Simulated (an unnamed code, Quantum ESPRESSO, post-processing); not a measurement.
# Be(0001), 4 layers, one monolayer of Ag on hcp sites: vacuum level and surface dipole, part 2 of 2

Wanted: work functions and the surface dipole of Be(0001), 4 layers, one monolayer of Ag on hcp sites at several levels, with their cost.

Quantum ESPRESSO 7.5; plane-wave DFT, PBE, GBRV ultrasoft pseudopotentials; geometry and cross-check by the unnamed code with PAW datasets.

So far. Step 10 (Ground state: Wu-Cohen, GBRV ultrasoft): The upper face goes from 4.706 eV (PBE, GBRV) to 4.837 eV, a change of +0.130 eV. Step 11 (SCF with pw.x: LDA, GBRV ultrasoft): The upper face goes from 4.706 eV (PBE, GBRV) to 5.104 eV, a change of +0.398 eV.

## Step 13: Electrostatic potential

Input file nodip.pot.in:

```
&inputpp
  prefix = 'nodip'
  outdir = './out'
  filplot = 'nodip.pot.dat'
  plot_num = 11
/
```

Launch:

```console
$ OMP_NUM_THREADS=1 mpirun -n 2 pp.x -in nodip.pot.in > nodip.pot.out
```

The potential energy, planar mean oscillates, so the rows of the table below give means over windows of 1.81 Å about each position, cut where the curve ends. Its maxima inside the range that stand out by 2 % of the span (Å: eV): 9.1: -1.11, 10.9: -1.25, 12.8: -1.17, 14.9: 1.46. Its minima: 8.4: -7.07, 10.2: -7.37, 11.9: -7.43, 13.8: -7.55, 16.3: -38.8.

Electrostatic potential energy of an electron; zero at the Fermi level. The potential energy, planar mean by z; means over each step:

| z (Å) | potential energy, planar mean (eV) |
| --- | --- |
| 0.91 | 5.10 |
| 2.71 | 5.20 |
| 4.52 | 5.29 |
| 6.33 | 4.83 |
| 8.14 | -3.91 |
| 9.95 | -4.75 |
| 11.76 | -4.82 |
| 13.57 | -4.78 |
| 15.38 | -10.1 |
| 17.20 | -9.97 |
| 19.00 | 4.63 |
| 20.81 | 4.86 |
| 22.62 | 4.96 |

The vacuum now slopes by 54 meV/Å: the images' field stands in it, and it also polarises the slab.

## Step 14: All levels side by side

All levels:

| level | upper face (eV) | lower face (eV) | dipole (e Å) | CPU time (s) |
| --- | --- | --- | --- | --- |
| QE PBE GBRV, sawtooth | 4.705 | 5.41 | 0.0177 | - |
| QE PBE GBRV, ESM bc1 | 4.706 | 5.411 | - | - |
| QE Wu-Cohen GBRV ultrasoft, ESM bc1 | 4.837 | 5.428 | - | - |
| QE LDA GBRV ultrasoft, ESM bc1 | 5.104 | 5.605 | - | - |
| QE PBE GBRV, periodic uncorrected (sloping vacuum, so no single level) | 4.908 | 5.186 | - | - |
| unnamed-code PBE PAW, sawtooth (time of the whole relaxation) | 4.707 | 5.404 | 0.01748 | 43.53 |

The times are CPU seconds on a shared host.

## Step 15: SCF with pw.x, with smearing = mp, degauss = 0.002 and diagonalization = cg

A sensitivity test on the input.

Input file esm.w0.in:

```
&control
  prefix = 'esm.w0'
  outdir = './out'
  pseudo_dir = './pseudo'
  calculation = 'scf'
  tprnfor = .true.
/
&system
  ibrav = 0
  nat = 5
  ntyp = 2
  ecutwfc = 40
  ecutrho = 200
  occupations = 'smearing'
  smearing = 'mp'
  degauss = 0.002
  assume_isolated = 'esm'
  esm_bc = 'bc1'
/
&electrons
  conv_thr = 1e-07
  mixing_beta = 0.4
  electron_maxstep = 120
  mixing_mode = 'local-TF'
  diagonalization = 'cg'
/
ATOMIC_SPECIES
  Be  9.0122  be_pbe_v1.4.uspp.F.UPF
  Ag  107.8682  ag_pbe_v1.4.uspp.F.UPF
CELL_PARAMETERS angstrom
  2.29000000001942 0.00000000000000 0.00000000000000
  1.14500000000971 1.98319817468318 0.00000000000000
  0.00000000000000 0.00000000000000 24.38264500000000
ATOMIC_POSITIONS crystal
  Be  0.666666666667 0.666666666667 -0.164198631199
  Be  -0.000000000000 -0.000000000000 -0.090612890199
  Be  0.666666666667 0.666666666667 -0.017332204498
  Be  -0.000000000000 -0.000000000000 0.056487862426
  Ag  0.666666666667 0.666666666667 0.164198631199
K_POINTS automatic
  12 12 1 0 0 0
```

Launch:

```console
$ OMP_NUM_THREADS=1 mpirun -n 2 pw.x -nk 2 -in esm.w0.in > esm.w0.out
```

The run ended without convergence. The estimated SCF accuracy went from 252 Ry in the first cycle kept to 0.00121 Ry at best and 0.0571 Ry in the last.

More iterations help only where the error still falls; otherwise the mixing, the start or the set-up has to change.

## Step 16: Self-consistent run, with mixing_beta = 1.0, mixing_mode = plain and mixing_ndim = 1

Another try, with an input changed as a hurried user might.

Input file esm.bad.in:

```
&control
  prefix = 'esm.bad'
  outdir = './out'
  pseudo_dir = './pseudo'
  calculation = 'scf'
  tprnfor = .true.
/
&system
  ibrav = 0
  nat = 5
  ntyp = 2
  ecutwfc = 40
  ecutrho = 200
  occupations = 'smearing'
  smearing = 'mv'
  degauss = 0.02
  assume_isolated = 'esm'
  esm_bc = 'bc1'
/
&electrons
  conv_thr = 1e-07
  mixing_beta = 1.0
  electron_maxstep = 60
  mixing_mode = 'plain'
  mixing_ndim = 1
/
ATOMIC_SPECIES
  Be  9.0122  be_pbe_v1.4.uspp.F.UPF
  Ag  107.8682  ag_pbe_v1.4.uspp.F.UPF
CELL_PARAMETERS angstrom
  2.29000000001942 0.00000000000000 0.00000000000000
  1.14500000000971 1.98319817468318 0.00000000000000
  0.00000000000000 0.00000000000000 24.38264500000000
ATOMIC_POSITIONS crystal
  Be  0.666666666667 0.666666666667 -0.164198631199
  Be  -0.000000000000 -0.000000000000 -0.090612890199
  Be  0.666666666667 0.666666666667 -0.017332204498
  Be  -0.000000000000 -0.000000000000 0.056487862426
  Ag  0.666666666667 0.666666666667 0.164198631199
K_POINTS automatic
  12 12 1 0 0 0
```

Launch:

```console
$ OMP_NUM_THREADS=1 mpirun -n 2 pw.x -nk 2 -in esm.bad.in > esm.bad.out
```

The run ended with an error.

The fault put into the input: mixing far too strong (electrons.mixing_beta = 1.0, electrons.mixing_mode = "plain" and electrons.mixing_ndim = 1).

## Step 17: A check by hand

In the first self-consistent run, on its own zero, the Fermi level is 2.227 eV and the upper vacuum level 6.932 eV: φ = 6.932 − (2.227) = 4.705 eV.

The dipole of 0.0850 D is 0.0177 e Å (1 D = 0.20819 e Å). A dipole layer steps the potential by e p/(ε₀A), with e/ε₀ = 180.95 V Å: 180.95 × 0.0177 / 4.542 = 0.705 eV, against 0.705 eV between the two work functions.

## Step 18: Summary of results

```yaml
work_function_of_the_covered_face_pbe_gbrv: 4.71 eV
work_function_of_the_bare_face_pbe_gbrv: 5.41 eV
covered_face_by_esm: 4.71 eV
dipole_along_the_normal: 0.0177 e·Å
covered_face_by_dft: 4.71 eV
```

At the first level (PBE, GBRV ultrasoft) the work function comes to 4.71 eV on the upper face and 5.41 eV on the lower. The Ag layer ends 2.63 Å above the top metal plane and lowers the work function by 0.70 eV against the bare face. This is the step −180.95 p/A = -0.71 eV of the slab's dipole p = 0.01770 e Å, which the dipole correction builds in. The bare face is held at bulk positions, so it is no relaxed clean surface. ESM differs from the periodic treatment by +1 meV on the upper face and +1 meV on the lower. Over the levels tried, the uncorrected run apart, the upper face spans 4.71 eV (QE PBE GBRV, sawtooth) to 5.10 eV (QE LDA GBRV ultrasoft, ESM bc1). Without a correction the vacuum potential slopes by 54 meV/Å, so no single vacuum level can be read. Quantum ESPRESSO and the unnamed code give 4.71 and 4.71 eV for the upper face, which agree. The unnamed code ran with Fermi-Dirac smearing of 0.1 eV against cold smearing of 0.02 Ry, which alone can move a level by some tens of meV. With 12×12 points and so few layers the values hold to some 0.05 to 0.1 eV. The slab is cut at a tabulated measured bulk lattice constant, given to two decimals. A full 1×1 monolayer may not be the stable structure at this coverage.

[Logs are printed without paths, hosts, clocks, repeated set-up lines and the standing remarks that a program may print on its own settings, such as how far it seeks lower states.]

[Hosts, paths, dates, database ids (printed as entryN), source tags and the programs' standing remarks are cut or masked in the printed files.]

[Maps of the electrostatic potential energy from the unnamed code leave out the sawtooth potential of an applied field or a dipole correction, so their vacuum need not be flat; planar profiles and work functions include it.]
